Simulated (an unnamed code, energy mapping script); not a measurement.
# GdP in the rock-salt structure: energy mapping under r²SCAN+U (3.9 eV)

Wanted: the magnetic order of GdP in the rock-salt structure, its couplings and an estimate of its ordering temperature, by r²SCAN+U (3.9 eV).

Main program and level: unnamed code; r²SCAN with U = 3.9 eV on Gd f, ortho-atomic projectors; plane waves, U on orthogonalised atomic orbitals unless named otherwise, collinear spin, no spin–orbit coupling.

Report form: the programs' logs are mostly left out.

### Step 1. Starting point

It takes space group Fm-3m (No. 225, cubic). Conventional cell: a = 5.743 Å, b = 5.743 Å, c = 5.743 Å, α = 90.00°, β = 90.00°, γ = 90.00°. Gd has 6 P at 2.87 Å nearest. P has 6 Gd at 2.87 Å nearest. rocksalt prototype, lattice guessed from radii. Farther neighbours are not listed.

This cell was built for the study (rocksalt prototype, lattice guessed from radii), not taken from an experiment; the compound need not form in this structure.

The cell was relaxed beforehand in the unnamed code under PBE with U = 6.9 eV on Gd f, ortho-atomic projectors, from parallel moments.

A Hubbard U penalises fractional filling of the shell. It raises the cost of virtual hops to the neighbours, so couplings that rest on such hops usually weaken.

### Step 2. A first run with parallel moments

One run in the crystal's own cell, under PBEsol with U = 6.6 eV on Gd f, ortho-atomic projectors, shows which elements keep a moment. Transition or f elements with 0.3 μB or more enter the spin model; moments induced on other atoms do not.

Contents of input.yaml:

```yaml
crystal:
  lattice:
    - [0.0, 2.871318687, 2.871318687]
    - [2.871318687, 0.0, 2.871318687]
    - [2.871318687, 2.871318687, 0.0]
  atoms:
    - { symbol: Gd, position: [0.0, 0.0, 0.0], spin: 7.0 }
    - { symbol: P, position: [0.5, 0.5, 0.5] }
magnetization:
  spin_polarized: true
kpoints:
  mp_grid: { grid: [12, 12, 12] }
hamiltonian:
  xc: pbesol
  hubbard:
    sites: [{ species: Gd, l: f, u_eff: 6.6 }]
    projectors: ortho-atomic
scf:
  occupations: { method: fermi_dirac, width: 0.1 }
output:
  eigenvalues: true
```

Command:

```console
$ dft run input.yaml --threads 4 --pin off --max-ram 8192MiB --backend cpu --events-out ev --progress --plain --runs-dir out
```

Wall time 3 s (4 threads of Arm Neoverse V1, shared host); peak memory 0.47 GiB.

Spin moment in the sphere by atom:

| atom | spin moment in the sphere (μB) |
| --- | --- |
| Gd1 | 7.01 |
| P2 | -0.10 |

The run ends ferromagnetic; Gd carries the moments.

### Step 3. Seed run in the crystal's own cell

A corrected shell can settle in several orbital fillings. One parallel run, with an occupation width a fifth wider than the orders use, therefore is to supply the occupation matrices. All orders start from them.

input.yaml, the sections that differ from step 2:

```yaml
hamiltonian:
  xc: r2scan
  hubbard:
    sites: [{ species: Gd, l: f, u_eff: 3.9 }]
    projectors: ortho-atomic
scf:
  occupations: { method: fermi_dirac, width: 0.144 }
# crystal, magnetization, kpoints, output: as in step 2
```

Wall time 7.2 s (4 threads); peak memory 0.61 GiB; 26 s of CPU time.

Read from the output:

```yaml
final_state: ferromagnetic
electrons_in_the_corrected_shells: 7.025 e
largest_moment: 7.034 μB
```

### Step 4. Order 1: parallel, cell A of 4 atoms

The parallel order is the zero of energy for this cell and mesh.

Contents of input.yaml:

```yaml
crystal:
  lattice:
    - [0.0, -2.871318687, -2.871318687]
    - [-2.871318687, 0.0, -2.871318687]
    - [2.871318687, 2.871318687, -5.742637374]
  atoms:
    - { symbol: Gd, position: [0.5, 0.5, 0.5], spin: 7.0 }
    - { symbol: Gd, position: [0.0, 0.0, 0.0], spin: 7.0 }
    - { symbol: P, position: [0.75, 0.75, 0.75] }
    - { symbol: P, position: [0.25, 0.25, 0.25] }
magnetization:
  spin_polarized: true
kpoints:
  mp_grid: { grid: [11, 11, 11] }
hamiltonian:
  xc: r2scan
  hubbard:
    sites:
      - { species: Gd, l: f, u_eff: 3.9 }
      - { site: 0, l: f, u_eff: 3.9, starting_ns: [{ spin: up, occupation_matrix: gd1_major }, { spin: down, occupation_matrix: gd1_minor }] }
      - { site: 1, l: f, u_eff: 3.9, starting_ns: [{ spin: up, occupation_matrix: gd1_major }, { spin: down, occupation_matrix: gd1_minor }] }
    projectors: ortho-atomic
    occupation_matrices:
      gd1_major:
        matrix:
          - [0.998, 0.0, 0.0, 0.0, 0.0, 0.0, 0.0]
          - [0.0, 0.998, 0.0, 0.0, 0.0, 0.0, 0.0]
          - [0.0, 0.0, 0.998, 0.0, 0.0, 0.0, 0.0]
          - [0.0, 0.0, 0.0, 0.999, 0.0, 0.0, 0.0]
          - [0.0, 0.0, 0.0, 0.0, 0.999, 0.0, 0.0]
          - [0.0, 0.0, 0.0, 0.0, 0.0, 0.998, 0.0]
          - [0.0, 0.0, 0.0, 0.0, 0.0, 0.0, 0.998]
      gd1_minor:
        matrix:
          - [0.009, 0.0, 0.0, 0.0, 0.0, 0.0, 0.0]
          - [0.0, 0.005, 0.0, 0.0, 0.0, -0.003, 0.0]
          - [0.0, 0.0, 0.005, 0.0, 0.0, 0.0, 0.003]
          - [0.0, 0.0, 0.0, 0.003, 0.0, 0.0, 0.0]
          - [0.0, 0.0, 0.0, 0.0, 0.001, 0.0, 0.0]
          - [0.0, -0.003, 0.0, 0.0, 0.0, 0.007, 0.0]
          - [0.0, 0.0, 0.003, 0.0, 0.0, 0.0, 0.007]
scf:
  occupations: { method: fermi_dirac, width: 0.12 }
output:
  eigenvalues: true
  write_density: true
  write_potential: true
  elf: true
  volumetric_format: npy
```

It took 2.5 min on 4 threads; peak memory 2.7 GiB.

Spin moment in the sphere by atom:

| atom | spin moment in the sphere (μB) |
| --- | --- |
| Gd1 | 7.03 |
| Gd2 | 7.03 |
| P3 | -0.13 |
| P4 | -0.13 |

The run ends ferromagnetic.

Spin density in the ac plane at fractional y = 0.000, with atoms of Gd within 0.2 Å of it.

Values in e/Å³, 24 rows by 14 columns, each cell a mean:
```
11  8  2  0  0  0  0  0  0  0  0  0  2  7
 4  4  1  0  0  0  0  0  0  0  0  0  0  2
 0  0  0  0  0  0  0  0  0  0  0  0  0  0
 0  0  0  0  0  0  0  0  0  0  0  0  0  0
 0  0  0  0  0  0  0  0  0  0  0  0  0  0
 0  0  0  0  0  0  0  0  0  0  0  0  0  0
 0  0  0  0  0  0  0  0  0  0  0  0  0  0
 0  0  0  0  0  0  0  0  0  0  0  0  0  0
 0  0  0  0  0  0  0  0  0  0  0  0  0  0
 0  0  0  0  0  0  0  0  0  0  0  0  0  0
 0  0  0  0  0  0  0  0  0  0  0  0  0  0
 0  0  0  0  0  0  0  0  0  0  0  0  0  0
 0  0  0  0  0  0  0  0  0  0  0  0  0  0
 0  0  0  0  0  0  0  0  0  0  0  0  0  0
 0  0  0  0  0  0  0  0  0  0  0  0  0  0
 0  0  0  0  0  0  0  0  0  0  0  0  0  0
 0  0  0  0  0  0  0  0  0  0  0  0  0  0
 0  0  0  0  0  0  0  0  0  0  0  0  0  0
 0  0  0  0  0  0  0  0  0  0  0  0  0  0
 0  0  0  0  0  0  0  0  0  0  0  0  0  0
 0  0  0  0  0  0  0  0  0  0  0  0  0  0
 2  1  0  0  0  0  0  0  0  0  0  0  1  2
 8  4  1  0  0  0  0  0  0  0  0  0  4  8
14  8  2  0  0  0  0  0  0  0  0  0  4 11
```
Columns run along a (4.1 Å), rows up along c (7.0 Å). Atoms in or near the plane, at fractional coordinates: Gd at (0.00, 0.00).

ELF in the ac plane at fractional y = 0.000, with atoms of Gd within 0.2 Å of it. It is the smooth field of the valence electrons, not physical close to the nuclei.

Ten even steps from '0' (0.05) to '9' (0.84), each cell a mean:
```
57982012102698
99972035420389
88741268873136
34311489997412
00002699999841
10004799999974
31015799999997
41014799999997
41002478999987
31000246788875
10000013455543
11111111122221
12444432100000
35677764210001
57899988531002
68999999752002
58999999873101
36999999973000
03799999861000
11379999741012
74126888511478
98512566213799
79840022004897
27971001004895
```
Columns run along a (4.1 Å), rows up along c (7.0 Å). Atoms in or near the plane, at fractional coordinates: Gd at (0.00, 0.00).

### Step 5. Run 2 (compensated +−; cell A, 4 atoms)

This order reverses 6 of the 12 neighbours at 4.06 Å, 6 of the 6 neighbours at 5.74 Å and 12 of the 24 neighbours at 7.03 Å, counted for an average magnetic atom.

input.yaml, as its differences from that of step 4:

```diff
@@ -7,3 +7,3 @@
     - { symbol: Gd, position: [0.5, 0.5, 0.5], spin: 7.0 }
-    - { symbol: Gd, position: [0.0, 0.0, 0.0], spin: 7.0 }
+    - { symbol: Gd, position: [0.0, 0.0, 0.0], spin: -7.0 }
     - { symbol: P, position: [0.75, 0.75, 0.75] }
@@ -20,3 +20,3 @@
       - { site: 0, l: f, u_eff: 3.9, starting_ns: [{ spin: up, occupation_matrix: gd1_major }, { spin: down, occupation_matrix: gd1_minor }] }
-      - { site: 1, l: f, u_eff: 3.9, starting_ns: [{ spin: up, occupation_matrix: gd1_major }, { spin: down, occupation_matrix: gd1_minor }] }
+      - { site: 1, l: f, u_eff: 3.9, starting_ns: [{ spin: up, occupation_matrix: gd1_minor }, { spin: down, occupation_matrix: gd1_major }] }
     projectors: ortho-atomic
```

The job ended after 76 s (4 threads; peak memory 2.6 GiB).

Spin moment in the sphere by atom:

| atom | spin moment in the sphere (μB) |
| --- | --- |
| Gd1 | 7.06 |
| Gd2 | -7.06 |
| P3 | 0.00 |
| P4 | 0.00 |

The run ends antiferromagnetic, 7.62 meV a magnetic atom below the parallel order of its cell (energies taken at zero occupation width, not the printed F).

Spin density in the ac plane at fractional y = 0.000, with atoms of Gd within 0.2 Å of it.

Values in e/Å³, 24 rows by 14 columns, each cell a mean:
```
-11  -8  -2   0   0   0   0   0   0   0   0   0  -2  -7
 -4  -4  -1   0   0   0   0   0   0   0   0   0   0  -2
  0   0   0   0   0   0   0   0   0   0   0   0   0   0
  0   0   0   0   0   0   0   0   0   0   0   0   0   0
  0   0   0   0   0   0   0   0   0   0   0   0   0   0
  0   0   0   0   0   0   0   0   0   0   0   0   0   0
  0   0   0   0   0   0   0   0   0   0   0   0   0   0
  0   0   0   0   0   0   0   0   0   0   0   0   0   0
  0   0   0   0   0   0   0   0   0   0   0   0   0   0
  0   0   0   0   0   0   0   0   0   0   0   0   0   0
  0   0   0   0   0   0   0   0   0   0   0   0   0   0
  0   0   0   0   0   0   0   0   0   0   0   0   0   0
  0   0   0   0   0   0   0   0   0   0   0   0   0   0
  0   0   0   0   0   0   0   0   0   0   0   0   0   0
  0   0   0   0   0   0   0   0   0   0   0   0   0   0
  0   0   0   0   0   0   0   0   0   0   0   0   0   0
  0   0   0   0   0   0   0   0   0   0   0   0   0   0
  0   0   0   0   0   0   0   0   0   0   0   0   0   0
  0   0   0   0   0   0   0   0   0   0   0   0   0   0
  0   0   0   0   0   0   0   0   0   0   0   0   0   0
  0   0   0   0   0   0   0   0   0   0   0   0   0   0
 -2  -1   0   0   0   0   0   0   0   0   0   0  -1  -2
 -8  -4  -1   0   0   0   0   0   0   0   0   0  -4  -8
-14  -8  -2   0   0   0   0   0   0   0   0   0  -4 -11
```
Columns run along a (4.1 Å), rows up along c (7.0 Å). Atoms in or near the plane, at fractional coordinates: Gd at (0.00, 0.00).

ELF in the ac plane at fractional y = 0.000, with atoms of Gd within 0.2 Å of it. It is the smooth field of the valence electrons, not physical close to the nuclei.

Values, 24 rows by 14 columns, each cell a mean:
```
0.48 0.67 0.83 0.70 0.24 0.08 0.15 0.22 0.17 0.09 0.21 0.59 0.83 0.73
0.81 0.82 0.82 0.66 0.23 0.12 0.30 0.45 0.42 0.24 0.13 0.34 0.73 0.83
0.73 0.74 0.66 0.44 0.17 0.22 0.55 0.70 0.72 0.62 0.33 0.17 0.34 0.58
0.36 0.40 0.32 0.19 0.16 0.38 0.70 0.79 0.81 0.78 0.64 0.38 0.16 0.21
0.07 0.06 0.06 0.09 0.28 0.58 0.79 0.83 0.84 0.84 0.81 0.72 0.42 0.18
0.14 0.06 0.06 0.13 0.41 0.67 0.81 0.84 0.84 0.84 0.84 0.81 0.67 0.43
0.34 0.14 0.09 0.17 0.46 0.68 0.80 0.83 0.84 0.84 0.84 0.83 0.77 0.64
0.42 0.20 0.10 0.15 0.39 0.61 0.77 0.81 0.83 0.84 0.83 0.82 0.77 0.67
0.39 0.20 0.09 0.09 0.23 0.43 0.64 0.73 0.78 0.79 0.79 0.78 0.72 0.62
0.30 0.15 0.08 0.07 0.12 0.23 0.44 0.58 0.67 0.70 0.70 0.68 0.62 0.51
0.17 0.11 0.09 0.09 0.09 0.11 0.19 0.29 0.40 0.45 0.47 0.46 0.39 0.30
0.14 0.14 0.17 0.18 0.18 0.16 0.14 0.15 0.20 0.24 0.26 0.25 0.22 0.17
0.19 0.28 0.37 0.41 0.41 0.38 0.31 0.22 0.13 0.11 0.11 0.10 0.11 0.12
0.32 0.46 0.57 0.61 0.62 0.61 0.54 0.43 0.25 0.14 0.08 0.07 0.09 0.15
0.47 0.63 0.73 0.77 0.78 0.77 0.74 0.68 0.52 0.33 0.13 0.08 0.11 0.23
0.53 0.69 0.79 0.82 0.83 0.83 0.81 0.78 0.67 0.50 0.23 0.11 0.12 0.26
0.49 0.69 0.80 0.83 0.84 0.84 0.84 0.82 0.76 0.62 0.33 0.14 0.10 0.20
0.34 0.60 0.78 0.83 0.83 0.84 0.84 0.83 0.78 0.64 0.32 0.12 0.06 0.10
0.11 0.29 0.63 0.78 0.83 0.84 0.84 0.83 0.75 0.55 0.20 0.08 0.05 0.06
0.15 0.13 0.33 0.60 0.79 0.82 0.82 0.80 0.67 0.39 0.13 0.13 0.20 0.22
0.61 0.43 0.19 0.23 0.54 0.71 0.75 0.71 0.47 0.21 0.21 0.44 0.65 0.69
0.82 0.75 0.46 0.18 0.23 0.45 0.59 0.54 0.28 0.13 0.34 0.66 0.82 0.83
0.65 0.81 0.75 0.43 0.10 0.13 0.26 0.26 0.13 0.09 0.42 0.76 0.82 0.67
0.23 0.64 0.82 0.62 0.16 0.07 0.12 0.14 0.08 0.07 0.38 0.74 0.80 0.47
```
Columns run along a (4.1 Å), rows up along c (7.0 Å). Atoms in or near the plane, at fractional coordinates: Gd at (0.00, 0.00).

### Step 6. Parallel start in cell B (4 atoms)

A new cell needs its own zero of energy.

This run holds the same structure in another cell (c 7.033 → 5.743 Å, α 73.2 → 90.0°, β 73.2 → 90.0°, γ 60.0 → 90.0°).

input.yaml, as its differences from that of step 5:

```diff
@@ -3,9 +3,9 @@
     - [0.0, -2.871318687, -2.871318687]
-    - [-2.871318687, 0.0, -2.871318687]
-    - [2.871318687, 2.871318687, -5.742637374]
+    - [0.0, 2.871318687, -2.871318687]
+    - [5.742637374, 0.0, 0.0]
   atoms:
     - { symbol: Gd, position: [0.5, 0.5, 0.5], spin: 7.0 }
-    - { symbol: Gd, position: [0.0, 0.0, 0.0], spin: -7.0 }
-    - { symbol: P, position: [0.75, 0.75, 0.75] }
-    - { symbol: P, position: [0.25, 0.25, 0.25] }
+    - { symbol: Gd, position: [0.0, 0.0, 0.0], spin: 7.0 }
+    - { symbol: P, position: [0.5, 0.5, 0.0] }
+    - { symbol: P, position: [0.0, 0.0, 0.5] }
 magnetization:
@@ -13,3 +13,3 @@
 kpoints:
-  mp_grid: { grid: [11, 11, 11] }
+  mp_grid: { grid: [10, 10, 7] }
 hamiltonian:
@@ -20,3 +20,3 @@
       - { site: 0, l: f, u_eff: 3.9, starting_ns: [{ spin: up, occupation_matrix: gd1_major }, { spin: down, occupation_matrix: gd1_minor }] }
-      - { site: 1, l: f, u_eff: 3.9, starting_ns: [{ spin: up, occupation_matrix: gd1_minor }, { spin: down, occupation_matrix: gd1_major }] }
+      - { site: 1, l: f, u_eff: 3.9, starting_ns: [{ spin: up, occupation_matrix: gd1_major }, { spin: down, occupation_matrix: gd1_minor }] }
     projectors: ortho-atomic
@@ -45,5 +45 @@
   eigenvalues: true
-  write_density: true
-  write_potential: true
-  elf: true
-  volumetric_format: npy
```

Run time: 46 s. Hardware: 4 threads; peak memory 1.3 GiB; 2.8 min of CPU time.

The run ends ferromagnetic. For each magnetic atom its energy differs from the parallel run of the first cell by -0.50 meV, an error that one common reference would have brought in.

### Step 7. Compensated +− start in cell B (4 atoms)

This order reverses 8 of the 12 neighbours at 4.06 Å, 0 of the 6 neighbours at 5.74 Å and 16 of the 24 neighbours at 7.03 Å, counted for an average magnetic atom.

input.yaml, as its differences from that of step 6:

```diff
@@ -7,3 +7,3 @@
     - { symbol: Gd, position: [0.5, 0.5, 0.5], spin: 7.0 }
-    - { symbol: Gd, position: [0.0, 0.0, 0.0], spin: 7.0 }
+    - { symbol: Gd, position: [0.0, 0.0, 0.0], spin: -7.0 }
     - { symbol: P, position: [0.5, 0.5, 0.0] }
@@ -20,3 +20,3 @@
       - { site: 0, l: f, u_eff: 3.9, starting_ns: [{ spin: up, occupation_matrix: gd1_major }, { spin: down, occupation_matrix: gd1_minor }] }
-      - { site: 1, l: f, u_eff: 3.9, starting_ns: [{ spin: up, occupation_matrix: gd1_major }, { spin: down, occupation_matrix: gd1_minor }] }
+      - { site: 1, l: f, u_eff: 3.9, starting_ns: [{ spin: up, occupation_matrix: gd1_minor }, { spin: down, occupation_matrix: gd1_major }] }
     projectors: ortho-atomic
```

Run time: 46 s. Hardware: 4 threads; peak memory 1.4 GiB; 3 min of CPU time.

The run ends antiferromagnetic, 0.32 meV a magnetic atom above the parallel order of its cell (energies taken at zero occupation width, not the printed F).

### Step 8. Parallel start in cell C (6 atoms)

input.yaml, as its differences from that of step 7:

```diff
@@ -3,9 +3,11 @@
     - [0.0, -2.871318687, -2.871318687]
-    - [0.0, 2.871318687, -2.871318687]
-    - [5.742637374, 0.0, 0.0]
+    - [-5.742637374, 0.0, 0.0]
+    - [2.871318687, 5.742637374, -2.871318687]
   atoms:
-    - { symbol: Gd, position: [0.5, 0.5, 0.5], spin: 7.0 }
-    - { symbol: Gd, position: [0.0, 0.0, 0.0], spin: -7.0 }
-    - { symbol: P, position: [0.5, 0.5, 0.0] }
-    - { symbol: P, position: [0.0, 0.0, 0.5] }
+    - { symbol: Gd, position: [0.666666667, 0.666666667, 0.333333333], spin: 7.0 }
+    - { symbol: Gd, position: [0.333333333, 0.333333333, 0.666666667], spin: 7.0 }
+    - { symbol: Gd, position: [0.0, 0.0, 0.0], spin: 7.0 }
+    - { symbol: P, position: [0.666666667, 0.166666667, 0.333333333] }
+    - { symbol: P, position: [0.333333333, 0.833333333, 0.666666667] }
+    - { symbol: P, position: [0.0, 0.5, 0.0] }
 magnetization:
@@ -13,3 +15,3 @@
 kpoints:
-  mp_grid: { grid: [10, 10, 7] }
+  mp_grid: { grid: [10, 10, 10] }
 hamiltonian:
@@ -20,3 +22,4 @@
       - { site: 0, l: f, u_eff: 3.9, starting_ns: [{ spin: up, occupation_matrix: gd1_major }, { spin: down, occupation_matrix: gd1_minor }] }
-      - { site: 1, l: f, u_eff: 3.9, starting_ns: [{ spin: up, occupation_matrix: gd1_minor }, { spin: down, occupation_matrix: gd1_major }] }
+      - { site: 1, l: f, u_eff: 3.9, starting_ns: [{ spin: up, occupation_matrix: gd1_major }, { spin: down, occupation_matrix: gd1_minor }] }
+      - { site: 2, l: f, u_eff: 3.9, starting_ns: [{ spin: up, occupation_matrix: gd1_major }, { spin: down, occupation_matrix: gd1_minor }] }
     projectors: ortho-atomic
```

The job ended after 3.7 min (4 threads; peak memory 4.4 GiB).

The run ends ferromagnetic. For each magnetic atom its energy differs from the parallel run of the first cell by 0.10 meV, an error that one common reference would have brought in.

### Step 9. Run 6 (uncompensated ++−; cell C, 6 atoms)

This order reverses 6.67 of the 12 neighbours at 4.06 Å, 2.67 of the 6 neighbours at 5.74 Å and 8 of the 24 neighbours at 7.03 Å, counted for an average magnetic atom.

input.yaml, as its differences from that of step 8:

```diff
@@ -8,3 +8,3 @@
     - { symbol: Gd, position: [0.333333333, 0.333333333, 0.666666667], spin: 7.0 }
-    - { symbol: Gd, position: [0.0, 0.0, 0.0], spin: 7.0 }
+    - { symbol: Gd, position: [0.0, 0.0, 0.0], spin: -7.0 }
     - { symbol: P, position: [0.666666667, 0.166666667, 0.333333333] }
@@ -23,3 +23,3 @@
       - { site: 1, l: f, u_eff: 3.9, starting_ns: [{ spin: up, occupation_matrix: gd1_major }, { spin: down, occupation_matrix: gd1_minor }] }
-      - { site: 2, l: f, u_eff: 3.9, starting_ns: [{ spin: up, occupation_matrix: gd1_major }, { spin: down, occupation_matrix: gd1_minor }] }
+      - { site: 2, l: f, u_eff: 3.9, starting_ns: [{ spin: up, occupation_matrix: gd1_minor }, { spin: down, occupation_matrix: gd1_major }] }
     projectors: ortho-atomic
```

Run time: 3.7 min. Hardware: 4 threads; peak memory 4.5 GiB.

The run ends ferrimagnetic, 2.72 meV a magnetic atom below the parallel order of its cell (energies taken at zero occupation width, not the printed F).

(Part 1 of 2 ends here.)

[Logs and program files are shortened in this print: banners, set-up blocks, solver, clock and traceback lines can be left out without a mark of their own.]

[Logs are printed without paths, hosts, clocks, repeated set-up lines and the standing remarks that a program may print on its own settings, such as how far it seeks lower states.]

[Hosts, paths, dates, database ids (printed as entryN), source tags and the programs' standing remarks are cut or masked in the printed files.]

[Where a cell is said to come from a database of computed structures, the database is the Materials Project.]
